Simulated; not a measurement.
# Li on W(100): change of the work function, part 2 of 5

Aim: the work function of W(100) at several coverages of Li (hollow site), and the dipole that each adsorbate carries.

Plane-wave DFT, PBE, built-in PAW.

So far, work function, upper face (eV): step 2 (the clean slab) 4.14.

## 3. Adsorbate added, k-mesh 5×5×1, coverage 0.25 ML

System of this step: LiW20 (Li/W(100)). The cell holds 21 atoms: 20 W and 1 Li. Its edges and angles: a = 6.320 Å, b = 6.320 Å, c = 26.295 Å, α = 90.0°, β = 90.0°, γ = 90.0°. Vacuum lies along c.

The clean slab as it ended is repeated in the plane and the adsorbate is set on one face; the cell's size fixes the coverage, and the k-mesh shrinks with it to keep the sampling density about even. Adsorbate and upper layers relax, since the dipole depends on the height.

Input file input.yaml:

```yaml
crystal:
  lattice:
    - [6.32, 0.0, 0.0]
    - [0.0, 6.32, 0.0]
    - [0.0, 0.0, 26.2945174576]
  atoms:
    - { symbol: W, position: [0.0, 0.0, 0.3422766748] }
    - { symbol: W, position: [0.25, 0.25, 0.4023652465] }
    - { symbol: W, position: [0.0, 0.0, 0.462337423] }
    - { symbol: W, position: [0.25, 0.25, 0.5248322026] }
    - { symbol: W, position: [0.0, 0.0, 0.5790518388] }
    - { symbol: W, position: [0.0, 0.5, 0.3422766748] }
    - { symbol: W, position: [0.25, 0.75, 0.4023652465] }
    - { symbol: W, position: [0.0, 0.5, 0.462337423] }
    - { symbol: W, position: [0.25, 0.75, 0.5248322026] }
    - { symbol: W, position: [0.0, 0.5, 0.5790518388] }
    - { symbol: W, position: [0.5, 0.0, 0.3422766748] }
    - { symbol: W, position: [0.75, 0.25, 0.4023652465] }
    - { symbol: W, position: [0.5, 0.0, 0.462337423] }
    - { symbol: W, position: [0.75, 0.25, 0.5248322026] }
    - { symbol: W, position: [0.5, 0.0, 0.5790518388] }
    - { symbol: W, position: [0.5, 0.5, 0.3422766748] }
    - { symbol: W, position: [0.75, 0.75, 0.4023652465] }
    - { symbol: W, position: [0.5, 0.5, 0.462337423] }
    - { symbol: W, position: [0.75, 0.75, 0.5248322026] }
    - { symbol: W, position: [0.5, 0.5, 0.5790518388] }
    - { symbol: Li, position: [0.25, 0.25, 0.6577233252] }
kpoints:
  mp_grid: { grid: [5, 5, 1] }
hamiltonian:
  xc: pbe
scf:
  occupations: { method: fermi_dirac, width: 0.1 }
  convergence: { dr2_threshold: 1.0e-08 }
efield:
  axis: 3
  dipole_correction: true
  ramp_position: 0.97
  ramp_width: 0.06
relax:
  f_tol: 0.02
  max_steps: 60
  constraints: [{ sites: [0, 1, 5, 6, 10, 11, 15, 16] }]
output:
  bader: true
  dos: { projected: true, e_range: [-8, 4] }
  write_potential: true
  write_density: true
  volumetric_format: npy
  elf: true
```

Launch:

```
dft run input.yaml --threads 4 --pin off --max-ram 12288MiB --backend cpu --events-out ev --progress --plain --runs-dir out
```

Numbers of over 12 decimals in the logs are rounded to 6 here.

Output:

```text
[...]
Crystal: 21 atoms, lattice volume = 1050.266 Å³
Basis set: ecut = 420 eV, 20523 PW (Γ), exchange–correlation on 90×90×360 points (8 copies of the dense FFT grid, shifted against one another)
Bands: 170, of which v1, the nominal top of the filled ones, is band 142 counted from 1 (141 counted from 0)
Symmetry: 8 space group operations
[...]
k-points: 6 of 25
[...]
SCF iter   1: F=—  HF=-207881.591372 eV  |F-HF|=—  |Δ(HF+E_count)|=         —  Δρ=6.20e-3  dr2=3.45e0  ethr=1.77e-3  p=0.350 e·Å  D=6.03e-2 V/Å  ΔV_dip=-1.59 eV  dr2_dipole=1.37e0  V_vac-E_F(+/−)=2.83/4.42 eV  ⟨swp⟩=11.0  Hψ=5509  notcnv=0
[...]
SCF iter  10: F=-207881.474873 eV  HF=-207881.474873 eV  |F-HF|=8.76e-9  |Δ(HF+E_count)|=   3.11e-8  Δρ=3.94e-7  dr2=4.78e-9  ethr=3.53e-12  p=0.252 e·Å  D=4.34e-2 V/Å  ΔV_dip=-1.14 eV  dr2_dipole=9.94e-11  V_vac-E_F(+/−)=3.10/4.24 eV  ⟨swp⟩=9.8  Hψ=8227  notcnv=0
SCF 1 converged in 10 iterations: F = -207881.474873 eV  dr2 = 4.78e-9
[...]
relax step   1: F+E_penalty+E_count = -207881.47487332 eV  Δ(F+E_penalty+E_count) = +0.000e0 eV  max|allowed force component| = 3.313e-1 eV/Å  Δτ_max = 0.0000 Å  (10 SCF iters, accepted)
[...]
iter 1 solved again at ethr=4.28e-4 eV; its pass at ethr=3.10e-3 eV (dr2=1.21e0 eV) is discarded
SCF iter   1: F=—  HF=-207881.619084 eV  |F-HF|=—  |Δ(HF+E_count)|=         —  Δρ=4.48e-3  dr2=1.55e0  ethr=4.28e-4  p=0.252 e·Å  D=4.34e-2 V/Å  ΔV_dip=-1.14 eV  dr2_dipole=5.73e-1  V_vac-E_F(+/−)=3.13/4.27 eV  ⟨swp⟩=1.8  Hψ=3169  notcnv=0
[...]
eigensolver tolerance schedule calibrated: the retry pair's looser diagonalisation under-reported the residual by θ = 0.22 (0.25/decade); ethr = c·dr2/N_el runs at the constant in force after the calibration composes with the one it found (an armed cap, an earlier calibration), c = 1.6e-2
[...]
SCF iter   2: F=—  HF=-207881.581522 eV  |F-HF|=—  |Δ(HF+E_count)|=   3.76e-2  Δρ=1.82e-3  dr2=1.36e-1  ethr=8.62e-5  p=0.194 e·Å  D=3.34e-2 V/Å  ΔV_dip=-0.88 eV  dr2_dipole=5.47e-3  V_vac-E_F(+/−)=3.37/4.25 eV  ⟨swp⟩=3.0  Hψ=1820  notcnv=0
[...]
SCF iter  10: F=-207881.569524 eV  HF=-207881.569524 eV  |F-HF|=2.12e-9  |Δ(HF+E_count)|=   1.82e-8  Δρ=3.68e-7  dr2=4.05e-9  ethr=1.00e-12  p=0.179 e·Å  D=3.09e-2 V/Å  ΔV_dip=-0.81 eV  dr2_dipole=1.70e-12  V_vac-E_F(+/−)=3.43/4.24 eV  ⟨swp⟩=12.0  Hψ=7321  notcnv=0
SCF 2 converged in 10 iterations: F = -207881.569524 eV  dr2 = 4.05e-9
relax step   2: F+E_penalty+E_count = -207881.56952396 eV  Δ(F+E_penalty+E_count) = -9.465e-2 eV  max|allowed force component| = 3.205e-1 eV/Å  Δτ_max = 0.1946 Å  (10 SCF iters, accepted)
[...]
SCF iter  10: F=-207881.655753 eV  HF=-207881.655753 eV  |F-HF|=3.52e-9  |Δ(HF+E_count)|=   1.38e-8  Δρ=2.97e-7  dr2=1.93e-9  ethr=1.00e-12  p=0.136 e·Å  D=2.34e-2 V/Å  ΔV_dip=-0.61 eV  dr2_dipole=9.74e-12  V_vac-E_F(+/−)=3.63/4.24 eV  ⟨swp⟩=13.0  Hψ=7433  notcnv=0
SCF 3 converged in 10 iterations: F = -207881.655753 eV  dr2 = 1.93e-9
relax step   3: F+E_penalty+E_count = -207881.65575263 eV  Δ(F+E_penalty+E_count) = -8.623e-2 eV  max|allowed force component| = 5.657e-1 eV/Å  Δτ_max = 0.1922 Å  (10 SCF iters, accepted)
[...]
relax step   4: F+E_penalty+E_count = -207881.65177155 eV  Δ(F+E_penalty+E_count) = +3.981e-3 eV  max|allowed force component| = 3.797e-1 eV/Å  Δτ_max = 0.1166 Å  (10 SCF iters, rejected (line search))
[...]
relax step   5: F+E_penalty+E_count = -207881.69897754 eV  Δ(F+E_penalty+E_count) = -4.322e-2 eV  max|allowed force component| = 9.186e-2 eV/Å  Δτ_max = 0.0496 Å  (9 SCF iters, accepted)
[...]
relax step   6: F+E_penalty+E_count = -207881.70128870 eV  Δ(F+E_penalty+E_count) = -2.311e-3 eV  max|allowed force component| = 1.229e-1 eV/Å  Δτ_max = 0.0275 Å  (9 SCF iters, accepted)
SCF iter   1: F=—  HF=-207881.704619 eV  |F-HF|=—  |Δ(HF+E_count)|=         —  Δρ=7.27e-4  dr2=5.14e-2  ethr=7.37e-5  p=0.139 e·Å  D=2.39e-2 V/Å  ΔV_dip=-0.63 eV  dr2_dipole=1.41e-2  V_vac-E_F(+/−)=3.61/4.24 eV  ⟨swp⟩=2.0  Hψ=1617  notcnv=0
[...]
SCF iter   8: F=-207881.702805 eV  HF=-207881.702805 eV  |F-HF|=1.83e-9  |Δ(HF+E_count)|=   1.42e-8  Δρ=2.34e-7  dr2=2.02e-9  ethr=3.53e-12  p=0.140 e·Å  D=2.41e-2 V/Å  ΔV_dip=-0.63 eV  dr2_dipole=9.84e-11  V_vac-E_F(+/−)=3.61/4.24 eV  ⟨swp⟩=11.7  Hψ=7410  notcnv=0
SCF 7 converged in 8 iterations: F = -207881.702805 eV  dr2 = 2.02e-9
relax step   7: F+E_penalty+E_count = -207881.70280549 eV  Δ(F+E_penalty+E_count) = -1.517e-3 eV  max|allowed force component| = 1.824e-2 eV/Å  Δτ_max = 0.0112 Å  (8 SCF iters, accepted)
NSCF: frozen V_eff on 6 k-points
[...]
SCF converged after 8 iterations
Free energy (F): -207881.702805 eV
[...]
Internal energy: -207881.003598 eV  (E = F + TS)
E sigma→0 (E₀):  -207881.353202 eV
Entropy (-TS):   -0.699207 eV (-33.296 meV/atom)
Fermi energy:    4.210265 eV
Dipole field:    D = 0.024085 V/Å  (p = 0.139790 e·Å, saw-weighted, corrected)
Work function:   Φ+ = 3.6060 eV   Φ− = 4.2393 eV
[...]
--- Forces (eV/Å), atoms counted from 1 ---
  atom   1  W     -0.01756887    -0.01756887     1.30466862
  atom   2  W      0.00000000     0.00000000    -1.17094282
  atom   3  W      0.00420345     0.00420345     0.01075372
  atom   4  W      0.00000000     0.00000000     0.01823601
  atom   5  W      0.00524686     0.00524686    -0.00248867
  atom   6  W     -0.01756887     0.01756887     1.30466862
  atom   7  W      0.00000000     0.00000000    -1.34289600
  atom   8  W      0.00420345    -0.00420345     0.01075372
  atom   9  W     -0.00000000     0.00000000     0.00786904
  atom  10  W      0.00524686    -0.00524686    -0.00248867
  atom  11  W      0.01756887    -0.01756887     1.30466862
  atom  12  W      0.00000000     0.00000000    -1.34289600
  atom  13  W     -0.00420345     0.00420345     0.01075372
  atom  14  W      0.00000000     0.00000000     0.00786904
  atom  15  W     -0.00524686     0.00524686    -0.00248867
  atom  16  W      0.01756887     0.01756887     1.30466862
  atom  17  W     -0.00000000     0.00000000    -1.45654787
  atom  18  W     -0.00420345    -0.00420345     0.01075372
  atom  19  W      0.00000000     0.00000000     0.01460892
  atom  20  W     -0.00524686    -0.00524686    -0.00248867
  atom  21  Li     0.00000000     0.00000000     0.01295992
  max |Σ_I F_I| component: 5.09e-6 eV/Å
--- Band table (eV; the first three rows and the last of 6) ---
  k-point 0: bands = [... 138 lower, 4.1960, 4.2264, 4.2264, 4.3392, 4.3843, 4.3843, 4.4777, 5.1051, ... 24 higher]
  k-point 1: bands = [... 138 lower, 4.0355, 4.2008, 4.2771, 4.3598, 4.3831, 4.5535, 4.8097, 4.8911, ... 24 higher]
  k-point 2: bands = [... 138 lower, 3.9264, 4.1399, 4.2050, 4.3347, 4.4286, 4.6227, 4.6785, 4.7576, ... 24 higher]
  k-point 5: bands = [... 138 lower, 3.8708, 3.9326, 3.9861, 4.0032, 4.0548, 4.1542, 4.2469, 4.2651, ... 24 higher]
--- Relaxed structure (7 steps of the walk, 6 accepted, 0 SCFs on fresh bases) ---
  F+E_penalty+E_count = -207881.70280549 eV   max|allowed force component| = 1.824e-2 eV/Å
  atoms:
    - { symbol: W, position: [0.0, 0.0, 0.342277] }
    - { symbol: W, position: [0.250000, 0.250000, 0.4023652465] }
    - { symbol: W, position: [0.00292203, 0.00292203, 0.462753] }
    - { symbol: W, position: [0.250000, 0.250000, 0.528881] }
    - { symbol: W, position: [-0.021917, -0.021917, 0.580459] }
    - { symbol: W, position: [0.0, 0.500000, 0.342277] }
    - { symbol: W, position: [0.250000, 0.75, 0.4023652465] }
    - { symbol: W, position: [0.00292203, 0.497078, 0.462753] }
    - { symbol: W, position: [0.250000, 0.75, 0.524381] }
    - { symbol: W, position: [-0.021917, 0.521917, 0.580459] }
    - { symbol: W, position: [0.500000, 0.0, 0.342277] }
    - { symbol: W, position: [0.75, 0.250000, 0.4023652465] }
    - { symbol: W, position: [0.497078, 0.00292203, 0.462753] }
    - { symbol: W, position: [0.75, 0.250000, 0.524381] }
    - { symbol: W, position: [0.521917, -0.021917, 0.580459] }
    - { symbol: W, position: [0.500000, 0.500000, 0.342277] }
    - { symbol: W, position: [0.75, 0.75, 0.4023652465] }
    - { symbol: W, position: [0.497078, 0.497078, 0.462753] }
    - { symbol: W, position: [0.75, 0.75, 0.520310] }
    - { symbol: W, position: [0.521917, 0.521917, 0.580459] }
    - { symbol: Li, position: [0.250000, 0.250000, 0.644255] }
--- Bader charges: 21 sites ---
  site symbol  charge [e]  shift [e]
     0      W     -0.0873     0.0000
     1      W      0.0561     0.0000
     2      W      0.0613     0.0000
     3      W     -0.0135     0.0000
     4      W     -0.2838     0.0002
     5      W     -0.0873     0.0000
     6      W      0.0613     0.0000
     7      W      0.0614     0.0000
     8      W      0.0434     0.0000
     9      W     -0.2838     0.0002
    10      W     -0.0873     0.0000
    11      W      0.0613     0.0000
    12      W      0.0614     0.0000
    13      W      0.0433     0.0000
    14      W     -0.2838     0.0002
    15      W     -0.0873     0.0000
    16      W      0.0689     0.0000
    17      W      0.0614     0.0000
    18      W      0.0855     0.0001
    19      W     -0.2838     0.0002
    20     Li      0.8326     0.0008
  estimated error of the sums over rays = 1.0e-3 e
```

Run time: 5.6 min. Hardware: 4 threads of Arm Neoverse V2, shared host; peak memory 3.8 GiB; 22 min of CPU time.

The steps of the relaxation:

```csv
step,energy less that of the first step (eV),largest force component (eV/Å)
1,0.0000,0.3313
2,-0.0947,0.3205
3,-0.1809,0.5657
4,-0.1769,0.3797
5,-0.2241,0.0919
6,-0.2264,0.1229
7,-0.2279,0.0182
```

Relaxation step 4 was tried and not accepted.

The run keeps the 8 symmetry operations that it works with, so distortions that break them were not tested.

The atoms that moved most (Å):

```csv
atom,dx,dy,dz,length
Li21,0.000,0.000,-0.354,0.354
W5,-0.139,-0.139,0.037,0.199
W15,0.139,-0.139,0.037,0.199
W10,-0.139,0.139,0.037,0.199
W20,0.139,0.139,0.037,0.199
W19,0.000,0.000,-0.119,0.119
W4,0.000,0.000,0.106,0.106
W18,-0.018,-0.018,0.011,0.028
```

The relaxed structure:

```cif
data_structure
_symmetry_space_group_name_H-M 'P 1'
_symmetry_Int_Tables_number 1
_cell_length_a 6.3200
_cell_length_b 6.3200
_cell_length_c 26.2945
_cell_angle_alpha 90.000
_cell_angle_beta 90.000
_cell_angle_gamma 90.000
_cell_volume 1050.27
loop_
_atom_site_label
_atom_site_type_symbol
_atom_site_fract_x
_atom_site_fract_y
_atom_site_fract_z
_atom_site_occupancy
W1 W 0.00000 0.00000 0.34228 1
W2 W 0.25000 0.25000 0.40237 1
W3 W 0.00292 0.00292 0.46275 1
W4 W 0.25000 0.25000 0.52888 1
W5 W 0.97808 0.97808 0.58046 1
W6 W 0.00000 0.50000 0.34228 1
W7 W 0.25000 0.75000 0.40237 1
W8 W 0.00292 0.49708 0.46275 1
W9 W 0.25000 0.75000 0.52438 1
W10 W 0.97808 0.52192 0.58046 1
W11 W 0.50000 0.00000 0.34228 1
W12 W 0.75000 0.25000 0.40237 1
W13 W 0.49708 0.00292 0.46275 1
W14 W 0.75000 0.25000 0.52438 1
W15 W 0.52192 0.97808 0.58046 1
W16 W 0.50000 0.50000 0.34228 1
W17 W 0.75000 0.75000 0.40237 1
W18 W 0.49708 0.49708 0.46275 1
W19 W 0.75000 0.75000 0.52031 1
W20 W 0.52192 0.52192 0.58046 1
Li21 Li 0.25000 0.25000 0.64425 1
```

Numbers from this step:

```yaml
energy_at_zero_smearing: -207881.3532 eV
work_function_upper_face: 3.606 eV
work_function_lower_face: 4.239 eV
dipole_along_the_normal: 0.1398 e·Å
step_between_the_vacuum_levels: -0.6333 eV
```

Running mean over 1.58 Å of the planar mean; the ramp of the sawtooth is left out. Electron's electrostatic potential energy less the Fermi level against z:

```csv
z (Å),electron's electrostatic potential energy less the Fermi level (eV)
3.5,4.24
4.0,4.24
4.5,4.24
5.0,4.23
5.5,4.21
6.0,4.15
6.5,3.96
7.0,3.41
7.5,1.68
8.0,-2.56
8.5,-7.96
9.0,-11.3
9.5,-12.1
10.0,-12.3
10.5,-12.5
11.0,-12.5
11.5,-12.6
12.0,-12.5
12.5,-12.4
13.0,-12.2
13.5,-12.4
14.0,-13.1
14.5,-13.4
15.0,-12.8
15.5,-10.4
16.0,-5.80
16.5,-0.992
17.0,1.64
17.5,2.61
18.0,3.18
18.5,3.46
19.0,3.55
19.5,3.59
20.0,3.60
20.5,3.60
21.0,3.61
21.5,3.61
22.0,3.61
22.5,3.61
23.0,3.61
```

The density of states has structure finer than the step of the table below, so its rows give means over 0.25 eV, whole bins alone (the curve runs from -8 to 1.98 eV). Peaks (eV: height): -3.160: 41.9, -3.040: 86.1, -2.860: 41.9, -2.500: 48.6, -0.870: 40.8, -0.540: 41.6, 1.410: 72.1.

Density of states against energy, zero at the Fermi level; means over each step:

```csv
energy (eV),density of states (states/eV a cell)
-7.75,1.76
-7.50,0.885
-7.25,0.535
-7.00,2.07
-6.75,4.53
-6.50,1.79
-6.25,5.35
-6.00,5.33
-5.75,8.70
-5.50,10.1
-5.25,11.8
-5.00,18.2
-4.75,13.1
-4.50,12.0
-4.25,21.5
-4.00,27.4
-3.75,15.4
-3.50,10.9
-3.25,17.2
-3.00,32.8
-2.75,23.8
-2.50,28.9
-2.25,28.8
-2.00,21.3
-1.75,25.7
-1.50,23.3
-1.25,20.7
-1.00,13.7
-0.75,18.2
-0.50,23.8
-0.25,19.4
0.00,23.7
0.25,15.3
0.50,15.2
0.75,18.5
1.00,21.9
1.25,22.1
1.50,35.3
1.75,26.7
```

Projected DOS per atom over height of the atomic layer and energy from the Fermi level. Layers: W4 W4 W4 W4 W4 Li from below.

Ten even steps from '0' (0.00 states/eV) to '9' (2.35 states/eV), each cell a mean:
```
644540
745451
523250
412140
912250
821381
321251
534350
544350
655560
465630
253540
243320
554540
123320
135310
023200
011100
000000
000000
000000
000000
```
Columns: height of the atomic layer (Å) from 9 to 16.9 (not evenly spaced); rows upwards: energy from the Fermi level (eV) from -7.96 to 1.95.

Valence density in the ca plane at fractional y = 0.250, with atoms of W and Li within 0.2 Å of it. It is the smooth field of the valence electrons, not physical close to the nuclei.

Ten steps, logarithmic in the rise over the least value, from '0' (0.0 e/Å³) to '9' (6.3 e/Å³), each cell a mean:
```
22333333333333333333322110000000000000000000
12233456543334456543321110000000000000000000
12234688864334689863321100000000000000000000
11234799974335899974221100000000000000000000
11234799974335899974221100000000000000000000
12234688864334688853321100000000000000000000
12233455543333456543321110000000000000000000
22333333333333333333322110000000000000000000
22333333333333333333322110000000000000000000
12333444443333344433322111000000000000000000
12234577754333567754322222100000000000000000
12234799974334689974322478400000000000000000
11234799974334799985322599600000000000000000
12234799974334689974322478400000000000000000
12234577754333567754322222100000000000000000
12333444443333344433322111000000000000000000
22333333333333333333322110000000000000000000
```
Columns run along c (16.0 Å, from fractional 0.31 to 0.92 of the cell), rows up along a (6.3 Å). Atoms in or near the plane, at fractional coordinates: W at (0.40, 0.25), W at (0.53, 0.25), W at (0.40, 0.75), W at (0.52, 0.75), Li at (0.64, 0.25).

Electrostatic potential energy in the ca plane at fractional y = 0.250, with atoms of W and Li within 0.2 Å of it. With pseudopotentials it is smooth inside the atoms' cores, unlike the true potential.

Ten even steps from '0' (-58 eV) to '9' (9 eV), each cell a mean:
```
99999988899999988999999999999999999999999999
99999865689999865789999999999999999999999999
99998521258998521268999999999999999999999999
99997300037997200048999999999999999999999999
99997300037997300048999999999999999999999999
99998521258998521368999999999999999999999999
99999866689999866789999999999999999999999999
99999998999999988999999999999999999999999999
99999999999999999999999999999999999999999999
99999887889999987889999999999999999999999999
99998743478999753468999988899999999999999999
99998400148998510037999755789999999999999999
99997300037998400027999643689999999999999999
99998400148998510037999755789999999999999999
99998743478999753468999988899999999999999999
99999887889999987889999999999999999999999999
99999999999999999999999999999999999999999999
```
Columns run along c (16.0 Å, from fractional 0.31 to 0.92 of the cell; values clipped at the 3rd and 97th percentile), rows up along a (6.3 Å). Atoms in or near the plane, at fractional coordinates: W at (0.40, 0.25), W at (0.53, 0.25), W at (0.40, 0.75), W at (0.52, 0.75), Li at (0.64, 0.25).

ELF in the ca plane at fractional y = 0.250, with atoms of W and Li within 0.2 Å of it. It is the smooth field of the valence electrons, not physical close to the nuclei.

Values in units of 1e-1, 9 rows by 16 columns, each cell a mean:
```
4.0 4.4 2.5 3.7 4.6 3.0 3.0 3.9 3.7 4.0 1.9 0.3 0.0 0.0 0.0 0.0
3.6 3.2 5.3 4.0 3.4 4.9 4.6 3.4 3.2 2.8 1.4 0.3 0.0 0.0 0.0 0.0
3.6 3.0 4.9 4.1 3.0 4.7 4.6 3.2 3.2 2.7 1.3 0.3 0.0 0.0 0.0 0.0
3.9 4.3 2.9 3.5 4.6 3.1 3.0 3.8 3.5 3.6 1.8 0.3 0.0 0.0 0.0 0.0
4.1 4.5 3.1 4.4 4.3 3.7 3.6 4.3 4.7 3.9 1.8 0.3 0.0 0.0 0.0 0.0
3.8 3.9 4.0 3.6 4.3 3.6 3.8 4.3 2.6 1.1 0.4 0.2 0.0 0.0 0.0 0.0
3.5 2.8 4.2 4.1 2.8 4.4 4.5 2.7 3.6 6.9 0.1 0.1 0.0 0.0 0.0 0.0
3.7 3.6 5.0 3.8 4.0 4.2 4.5 3.9 2.4 2.1 0.3 0.1 0.0 0.0 0.0 0.0
4.0 4.5 2.8 4.2 4.4 3.5 3.3 4.5 4.6 3.1 1.6 0.3 0.0 0.0 0.0 0.0
```
Columns run along c (16.0 Å, from fractional 0.31 to 0.92 of the cell), rows up along a (6.3 Å). Atoms in or near the plane, at fractional coordinates: W at (0.40, 0.25), W at (0.53, 0.25), W at (0.40, 0.75), W at (0.52, 0.75), Li at (0.64, 0.25).

The relaxation took 7 steps and lowered the energy by 0.23 eV; the largest force on the free atoms ends at 0.018 eV/Å.

By hand: a sheet of dipoles makes a step −p/(ε₀A) in the electron's potential. With e/ε₀ = 180.95 V·Å, p = 0.1398 e·Å and A = 39.94 Å², that is −180.95 × (0.1398) / 39.94 = -0.633 eV, and the two vacuum levels of the run differ by -0.633 eV.

The covered face has 3.61 eV, -0.53 eV against the clean one; the bare back face has moved by -0.01 eV, a measure of how thin the slab is.

[end of part 2 of 5]

[Logs are printed without paths, hosts, clocks, repeated set-up lines and the standing remarks that a program may print on its own settings, such as how far it seeks lower states.]

[Hosts, paths, dates, database ids (printed as entryN), source tags and the programs' standing remarks are cut or masked in the printed files.]

[Maps of the electrostatic potential energy from the program leave out the sawtooth potential of an applied field or a dipole correction, so their vacuum need not be flat; planar profiles and work functions include it.]

[The density of states shown here was stored with 400 of the rows of the run's finer table, so its peaks can read low, often by over a quarter, or be missed, and its means over a window can be off by a tenth or more.]
